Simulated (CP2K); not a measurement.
## Core excitations of protonated nitrogen

Wanted: line positions and strengths at the N K edge of protonated nitrogen.

Main program and level: CP2K 2026.2; linear-response TDDFT with core-valence separation, all-electron GAPW.

## Step 1: Starting point

Bond lengths: N1–N2 1.087 Å, N2–H3 1.019 Å. Angles: N1–N2–H3 180.0°.

## Step 2: Geometry

The start structure is a rough guess, built from the bonding pattern.

Input file run.inp:

```
&GLOBAL
  PROJECT mol
  RUN_TYPE GEO_OPT
  PRINT_LEVEL LOW
  PREFERRED_DIAG_LIBRARY SCALAPACK
&END GLOBAL
&MOTION
  &GEO_OPT
    OPTIMIZER BFGS
    MAX_ITER 60
    MAX_FORCE 6.0E-4
    MAX_DR 6.0E-3
    RMS_DR 3.0E-3
  &END GEO_OPT
&END MOTION
&FORCE_EVAL
  &DFT
    BASIS_SET_FILE_NAME BASIS_MOLOPT_UZH
    POTENTIAL_FILE_NAME POTENTIAL_UZH
    CHARGE 1
    &MGRID
      CUTOFF 320
      REL_CUTOFF 40
    &END MGRID
    &POISSON
      PERIODIC NONE
      PSOLVER WAVELET
    &END POISSON
    &SCF
      EPS_SCF 1.0E-6
      MAX_SCF 60
    &END SCF
    &XC
      &XC_FUNCTIONAL PBE
      &END XC_FUNCTIONAL
    &END XC
  &END DFT
  &SUBSYS
    &CELL
      ABC 10 10 10
      PERIODIC NONE
    &END CELL
    &TOPOLOGY
      &CENTER_COORDINATES
      &END CENTER_COORDINATES
    &END TOPOLOGY
    &COORD
      N     1.059000    0.106000    0.000000
      N    -0.022600   -0.002300    0.000000
      H    -1.036400   -0.103700    0.000000
    &END COORD
    &KIND N
      BASIS_SET TZV2P-MOLOPT-PBE-GTH-q5
      POTENTIAL GTH-PBE-q5
    &END KIND
    &KIND H
      BASIS_SET TZV2P-MOLOPT-PBE-GTH-q1
      POTENTIAL GTH-PBE-q1
    &END KIND
  &END SUBSYS
&END FORCE_EVAL
```

Started as:

```bash
OMP_NUM_THREADS=2 cp2k.psmp -i run.inp -o run.out
```

Numbers of over 12 decimals in the logs are rounded to 6 here.

Log:

```text
 [... set-up and first SCF ...]
    14 DIIS/Diag.  0.82E-06    0.4     0.00000047       -20.0999025016 -7.45E-12
  *** SCF run converged in    14 steps ***
  Electronic density on regular grids:         -9.9999999996        0.0000000004
  Core density on regular grids:               10.9999999995       -0.0000000005
  Total charge density on r-space grids:        0.9999999999
  Total charge density g-space grids:           0.9999999999
  Overlap energy of the core charge distribution:               3.84521e-06
[...]
Total charge density on r-space grids:        1.0000000004
  Total charge density g-space grids:           1.0000000004
  Overlap energy of the core charge distribution:               2.55826e-06
  Self energy of the core charge distribution:                -51.101326
  Core Hamiltonian energy:                                     14.428671
  Hartree energy:                                              21.534600
  Exchange-correlation energy:                                 -4.963073
  Total energy:                                               -20.101125
 ENERGY| Total FORCE_EVAL ( QS ) energy [hartree]            -20.101125
```

Elapsed: 58 s, on 2 threads of Intel Xeon Platinum 8559C (Emerald Rapids), shared host; peak memory 0.63 GiB.

The optimisation converged. Bond lengths (Å): N1–N2 1.102, N–H 1.044.

## Step 3: N K edge, PBEh(45%), aug-cc-pVTZ

One atom of each bonding pattern is excited: N1 (bonded to N) and N2 (bonded to N and H).

Input file run.inp:

```
&GLOBAL
  PROJECT mol
  RUN_TYPE ENERGY
  PRINT_LEVEL LOW
  PREFERRED_DIAG_LIBRARY SCALAPACK
&END GLOBAL
&FORCE_EVAL
  &DFT
    BASIS_SET_FILE_NAME EMSL_BASIS_SETS
    POTENTIAL_FILE_NAME POTENTIAL
    AUTO_BASIS RI_XAS MEDIUM
    CHARGE 1
    &MGRID
      CUTOFF 300
      REL_CUTOFF 50
      NGRIDS 5
    &END MGRID
    &QS
      METHOD GAPW
    &END QS
    &POISSON
      PERIODIC NONE
      PSOLVER WAVELET
    &END POISSON
    &SCF
      SCF_GUESS ATOMIC
      EPS_SCF 1.0E-07
      MAX_SCF 60
    &END SCF
    &XC
      &XC_FUNCTIONAL
        &HYB_GGA_XC_PBEH
          _BETA 0.45
        &END HYB_GGA_XC_PBEH
      &END XC_FUNCTIONAL
      &HF
        FRACTION 0.45
        &MEMORY
          MAX_MEMORY 3600
        &END MEMORY
      &END HF
    &END XC
    &XAS_TDP
      &DONOR_STATES
        DEFINE_EXCITED BY_INDEX
        ATOM_LIST 1 2
        STATE_TYPES 1s 1s
        N_SEARCH 2
        LOCALIZE
      &END DONOR_STATES
      TAMM_DANCOFF T
      N_EXCITED 30
      GRID N 150 200
      &KERNEL
        RI_REGION 3
        &XC_FUNCTIONAL
          &HYB_GGA_XC_PBEH
            _BETA 0.45
          &END HYB_GGA_XC_PBEH
        &END XC_FUNCTIONAL
        &EXACT_EXCHANGE
          FRACTION 0.45
        &END EXACT_EXCHANGE
      &END KERNEL
    &END XAS_TDP
    &LOCALIZE
    &END LOCALIZE
  &END DFT
  &SUBSYS
    &CELL
      ABC 11 11 11
      PERIODIC NONE
    &END CELL
    &TOPOLOGY
      &CENTER_COORDINATES
      &END CENTER_COORDINATES
    &END TOPOLOGY
    &COORD
      N     1.078985    0.092539    0.000000
      N    -0.019477   -0.000486    0.000000
      H    -1.059507   -0.092053   -0.000000
    &END COORD
    &KIND N
      BASIS_SET aug-cc-pVTZ
      POTENTIAL ALL
    &END KIND
    &KIND H
      BASIS_SET aug-cc-pVTZ
      POTENTIAL ALL
    &END KIND
  &END SUBSYS
&END FORCE_EVAL
```

Log:

```text
[banner, memory and clock lines left out]
 [... set-up lines ...]
 [... banner ...]
 TOTAL NUMBERS AND MAXIMUM NUMBERS
  Total number of            - Atomic kinds:                                   2
                             - Atoms:                                          3
                             - Shell sets:                                    35
                             - Shells:                                        37
                             - Primitive Cartesian functions:                 55
                             - Cartesian basis functions:                    135
                             - Spherical basis functions:                    115
  Maximum angular momentum of the orbital basis functions:                     3
 SCF PARAMETERS         Density guess:                                    ATOMIC
                        max_scf:                                              60
                        max_scf_history:                                       0
                        max_diis:                                              4
                        eps_scf:                                        1.00E-07
                        eps_scf_history:                                0.00E+00
                        eps_diis:                                       1.00E-01
                        eps_eigval:                                     1.00E-05
                        level_shift [a.u.]:                             0.000000
                        Mixing method:                           DIRECT_P_MIXING
                        No outer SCF
 Extrapolation method: initial_guess
 Number of electrons:                                                         14
 Number of occupied orbitals:                                                  7
 Number of molecular orbitals:                                                 7
 Number of orbital functions:                                                115
 Number of independent orbital functions:                                    115
 SCF WAVEFUNCTION OPTIMIZATION
  Step     Update method      Time    Convergence         Total energy    Change
     1 P_Mix/Diag. 0.40E+00    3.6     0.25634257      -105.4232826196 -1.05E+02
     2 P_Mix/Diag. 0.40E+00    1.1     0.19360575      -107.0975880950 -1.67E+00
     3 P_Mix/Diag. 0.40E+00    1.1     0.16092075      -108.0999690947 -1.00E+00
     4 P_Mix/Diag. 0.40E+00    1.1     0.11607921      -108.7079706179 -6.08E-01
     5 P_Mix/Diag. 0.40E+00    1.0     0.07840747      -109.0763618256 -3.68E-01
     6 DIIS/Diag.  0.69E-02    1.1     0.05511762      -109.2989052390 -2.23E-01
     7 DIIS/Diag.  0.12E-02    1.0     0.00009268      -109.6350969808 -3.36E-01
     8 DIIS/Diag.  0.95E-03    1.0     0.00176964      -109.6350970728 -9.19E-08
     9 DIIS/Diag.  0.46E-02    1.0     0.00130191      -109.6350855378  1.15E-05
    10 DIIS/Diag.  0.75E-04    1.0     0.00002144      -109.6350978158 -1.23E-05
    11 DIIS/Diag.  0.92E-04    1.0     0.00001404      -109.6350978155  3.24E-10
    12 DIIS/Diag.  0.18E-04    1.1     0.00000620      -109.6350978176 -2.06E-09
    13 DIIS/Diag.  0.76E-06    1.1     0.00000030      -109.6350978177 -8.43E-11
    14 DIIS/Diag.  0.19E-06    1.1     0.00000010      -109.6350978177 -1.56E-13
  *** SCF run converged in    14 steps ***
  Electronic density on regular grids:        -10.0062233709        3.9937766291
  Core density on regular grids:               15.0000000000       -0.0000000000
  Hard and soft densities (Lebedev):          -63.3728016535      -59.3790291428
  Total Rho_soft + Rho1_hard - Rho1_soft      -13.9999958817
  Total charge density (r-space):               1.0000041183
  Total Rho_soft + Rho0_soft (g-space):         1.0000040854
  Overlap energy of the core charge distribution:               8.32019e-06
  Self energy of the core charge distribution:                -97.009627
  Core Hamiltonian energy:                                    -14.947036
  Hartree energy:                                              33.557215
  Exchange-correlation energy:                                 -2.889948
  Hartree-Fock Exchange energy:                                -5.915154
  GAPW| Exc from hard and soft atomic rho1:                    -4.804801
  GAPW| local Eh = 1 center integrals:                        -17.625756
  Total energy:                                              -109.635098
  !===========================================================================!
  !                              XAS TDP                                      !
  !    Starting TDDFPT driven X-rays absorption spectroscopy calculations     !
  !===========================================================================!
  # Create and initialize the XAS_TDP environment
 LOCALIZE| The spread relative to a set of orbitals is computed
 LOCALIZE| Orbitals to be localized: Those with index between          1 and        2
 LOCALIZE| Spread defined by the Berry phase operator
 LOCALIZE| Optimal unitary transformation generated by Jacobi algorithm
  XAS_TDP| Reference calculation: Restricted Closed-Shell Kohn-Sham
  XAS_TDP| Tamm-Dancoff Approximation (TDA): On
  XAS_TDP| Transition Dipole Representation: VELOCITY
  XAS_TDP| EPS_PGF_XAS: 1.0E-05 (= EPS_PGF_ORB)
  XAS_TDP| EPS_FILTER: 1.0E-10
  XAS_TDP| Radial Grid(s) Info: Kind,  na,  nr
                                   N, 150, 200
  XAS_TDP| RI Region's Radius:  3.00 Ang
  XAS_TDP| XC Kernel Functional(s) used for the kernel:
 [... set-up lines ...]
  XAS_TDP| Exact Exchange Kernel: Yes
  EXACT_EXCHANGE| Scale: 0.450
  EXACT_EXCHANGE| Potential : Coulomb
  EXACT_EXCHANGE| EPS_SCREENING: 1.0E-08
  XAS_TDP| Overlap matrix occupation:  1.00
  # Localizing core orbitals for better identification
    Spread Functional     sum_in -w_i ln(|z_in|^2)    sum_in w_i(1-|z_in|^2)
                          sum_in w_i(1-|z_in|^2)/n
    Initial Spread (Berry) :                 2.3097756365        2.2026926320
                                             1.1013463160
    Localization by iterative Jacobi rotation
    Localization  for spin   1 converged in      1 iterations
    Spread Functional     sum_in -w_i ln(|z_in|^2)    sum_in w_i(1-|z_in|^2)
                          sum_in w_i(1-|z_in|^2)/n
    Total Spread (Berry) :                   0.1419147930        0.1417615648
                                             0.0708807824
  # Diagonalize localized MOs wrt the KS matrix in the subspace of each excited
    atom for better donor state identification.
  # Assign the relevant subset of the    2  lowest energy MOs to excited atoms
                    Associated    Associated        Distance to   MO spread (Ang^2)
  Spin  MO index    atom index     atom kind    MO center (Ang)   -w_i ln(|z_ij|^2)
     1         1             1             N          3.184E-04           1.985E-02
     1         2             2             N          5.130E-05           1.989E-02
  # Integrating the xc kernel on the atomic grids ...
      Excited atom, natoms in RI_REGION:
                 1                    3
                 2                    3
  # Computing the RI 3-center Coulomb integrals ...
  # Computing the RI 3-center Exchange integrals for batch    1(/   1) of 2 atoms of kind: N
  # Start of calculations for donor state of type 1s for atom   1 of kind N
    The following localized MO(s) have been associated with the donor state(s)
    based on the overlap with the components of a minimal STO basis:
                                             Spin   MO index     overlap(sum)
                                                1          1          1.01186
    The next best overlap for spin 1 is 0.00000 for MO with index    1
    Mulliken population analysis retricted to the associated MO(s) yields:
                                                  Spin  MO index     charge
                                                     1         1      1.014
    Calculations done:
    First singlet XAS excitation energy (eV):                396.070232
  # Start of calculations for donor state of type 1s for atom   2 of kind N
    The following localized MO(s) have been associated with the donor state(s)
    based on the overlap with the components of a minimal STO basis:
                                             Spin   MO index     overlap(sum)
                                                1          2          1.00688
    The next best overlap for spin 1 is 0.00000 for MO with index    1
    Mulliken population analysis retricted to the associated MO(s) yields:
                                                  Spin  MO index     charge
                                                     1         2      1.008
    Calculations done:
    First singlet XAS excitation energy (eV):                396.943422
  !===========================================================================!
  !     End of TDDFPT driven X-rays absorption spectroscopy calculations      !
  !===========================================================================!
 ENERGY| Total FORCE_EVAL ( QS ) energy [hartree]           -109.635098
```

The job ended after 28 s (2 threads; peak memory 1.3 GiB).

115 basis functions. The leading line of an atom is its first one with 35 % of the strongest within 2.5 eV of its lowest line over the strength cut. The first lines with a strength over 0.0015, states within 0.01 eV together:

| atom | energy (eV) | states | strength, one atom |
| --- | --- | --- | --- |
| N1 (bonded to N) | 396.07 | 2 | 0.1530 |
|  | 404.11 | 1 | 0.0154 |
|  | 408.11 | 2 | 0.0056 |
|  | 408.97 | 1 | 0.0085 |
|  | 410.28 | 1 | 0.0040 |
|  | 410.42 | 2 | 0.0112 |
|  | 411.44 | 1 | 0.0026 |
| N2 (bonded to N and H) | 396.94 | 2 | 0.1121 |
|  | 402.26 | 1 | 0.0133 |
|  | 407.60 | 2 | 0.0218 |
|  | 410.62 | 2 | 0.0042 |
|  | 411.26 | 1 | 0.0058 |
|  | 413.04 | 2 | 0.0041 |
|  | 415.08 | 1 | 0.0079 |

On this uncorrected scale the thresholds (GW2X ionisation energy less its shift, from the run below) lie at N1 413.7 and N2 413.7 eV; lines above them are discretised continuum.

Broadened with Gaussians of full width 0.5 eV, alike atoms added (oscillator strength per eV; rows of zeros left out):

| E (eV) | sum | N1 | N2 |
| --- | --- | --- | --- |
| 395.50 | 0.008 | 0.008 | 0.000 |
| 395.75 | 0.093 | 0.093 | 0.000 |
| 396.00 | 0.271 | 0.271 | 0.000 |
| 396.25 | 0.202 | 0.201 | 0.001 |
| 396.50 | 0.062 | 0.038 | 0.024 |
| 396.75 | 0.141 | 0.002 | 0.139 |
| 397.00 | 0.202 | 0.000 | 0.202 |
| 397.25 | 0.075 | 0.000 | 0.075 |
| 397.50 | 0.007 | 0.000 | 0.007 |
| 401.75 | 0.001 | 0.000 | 0.001 |
| 402.00 | 0.012 | 0.000 | 0.012 |
| 402.25 | 0.025 | 0.000 | 0.025 |
| 402.50 | 0.013 | 0.000 | 0.013 |
| 402.75 | 0.002 | 0.000 | 0.002 |
| 403.50 | 0.001 | 0.001 | 0.000 |
| 403.75 | 0.007 | 0.007 | 0.000 |
| 404.00 | 0.025 | 0.025 | 0.000 |
| 404.25 | 0.023 | 0.023 | 0.000 |
| 404.50 | 0.005 | 0.005 | 0.000 |
| 406.00 | 0.001 | 0.000 | 0.001 |
| 406.25 | 0.003 | 0.000 | 0.003 |
| 406.50 | 0.001 | 0.000 | 0.001 |
| 407.00 | 0.001 | 0.000 | 0.001 |
| 407.25 | 0.010 | 0.000 | 0.010 |
| 407.50 | 0.036 | 0.000 | 0.036 |
| 407.75 | 0.035 | 0.003 | 0.032 |
| 408.00 | 0.016 | 0.009 | 0.007 |
| 408.25 | 0.009 | 0.008 | 0.000 |
| 408.50 | 0.003 | 0.003 | 0.000 |
| 408.75 | 0.010 | 0.010 | 0.000 |
| 409.00 | 0.016 | 0.016 | 0.000 |
| 409.25 | 0.007 | 0.007 | 0.000 |
| 409.50 | 0.001 | 0.001 | 0.001 |
| 409.75 | 0.001 | 0.001 | 0.000 |
| 410.00 | 0.006 | 0.006 | 0.000 |

## Step 4: GW2X correction, N K edge

Changed: GW2X switched on. The orbitals of the earlier run with this functional and basis are copied in, so most of the SCF is skipped.

run.inp: that of step 3 with these lines changed.

```diff
@@ -25,3 +25,3 @@
     &SCF
-      SCF_GUESS ATOMIC
+      SCF_GUESS RESTART
       EPS_SCF 1.0E-07
@@ -64,2 +64,4 @@
       &END KERNEL
+      &GW2X
+      &END GW2X
     &END XAS_TDP
```

Log:

```text
 [... SCF ...]
 Total energy:                                              -109.635098
 [...]
  # Start of calculations for donor state of type 1s for atom   1 of kind N
    The following localized MO(s) have been associated with the donor state(s)
    based on the overlap with the components of a minimal STO basis:
                                             Spin   MO index     overlap(sum)
                                                1          1          1.01186
    The next best overlap for spin 1 is 0.00000 for MO with index    1
    Mulliken population analysis retricted to the associated MO(s) yields:
                                                  Spin  MO index     charge
                                                     1         1      1.014
    - GW2X correction for donor MO with spin  1 and MO index    1:
                             iteration                convergence (eV)
                                     1                       14.376149
                                     2                        2.679174
                                     3                        0.034953
                                     4                        0.000005
      Final GW2X shift for this donor MO (eV):   5.736434
    Calculations done:
    First singlet XAS excitation energy (eV):                401.806664
    Ionization potentials for XPS (GW2X):                    419.461944
  # Start of calculations for donor state of type 1s for atom   2 of kind N
    The following localized MO(s) have been associated with the donor state(s)
    based on the overlap with the components of a minimal STO basis:
                                             Spin   MO index     overlap(sum)
                                                1          2          1.00688
    The next best overlap for spin 1 is 0.00000 for MO with index    1
    Mulliken population analysis retricted to the associated MO(s) yields:
                                                  Spin  MO index     charge
                                                     1         2      1.008
    - GW2X correction for donor MO with spin  1 and MO index    2:
                             iteration                convergence (eV)
                                     1                       14.954988
                                     2                        2.722561
                                     3                        0.031966
                                     4                        0.000003
      Final GW2X shift for this donor MO (eV):   5.074785
    Calculations done:
    First singlet XAS excitation energy (eV):                402.018209
    Ionization potentials for XPS (GW2X):                    418.792489
  !===========================================================================!
  !     End of TDDFPT driven X-rays absorption spectroscopy calculations      !
  !===========================================================================!
 ENERGY| Total FORCE_EVAL ( QS ) energy [hartree]           -109.169981
```

Elapsed: 15 s, on 2 threads; peak memory 1.2 GiB.

The closing ENERGY line (-109.170 Ha) differs from the SCF total energy (-109.635 Ha); it is printed after the GW2X step and isn't used here.

Against PBEh(45%) in aug-cc-pVTZ, the leading lines move by +5.74 eV (N1, to 401.81) and +5.08 eV (N2, to 402.02).

| atom | GW2X shift (eV) | core ionisation energy (eV) | leading line (eV) | term value (eV) |
| --- | --- | --- | --- | --- |
| N1 | 5.74 | 419.46 | 401.81 | 17.65 |
| N2 | 5.07 | 418.79 | 402.02 | 16.77 |

(Part 1 of 2 ends here.)

[Banner, clock and machine lines of the logs are left out without a mark of their own.]

[Logs are printed without paths, hosts, clocks, repeated set-up lines and the standing remarks that a program may print on its own settings, such as how far it seeks lower states.]

[Hosts, paths, dates, database ids (printed as entryN), source tags and the programs' standing remarks are cut or masked in the printed files.]
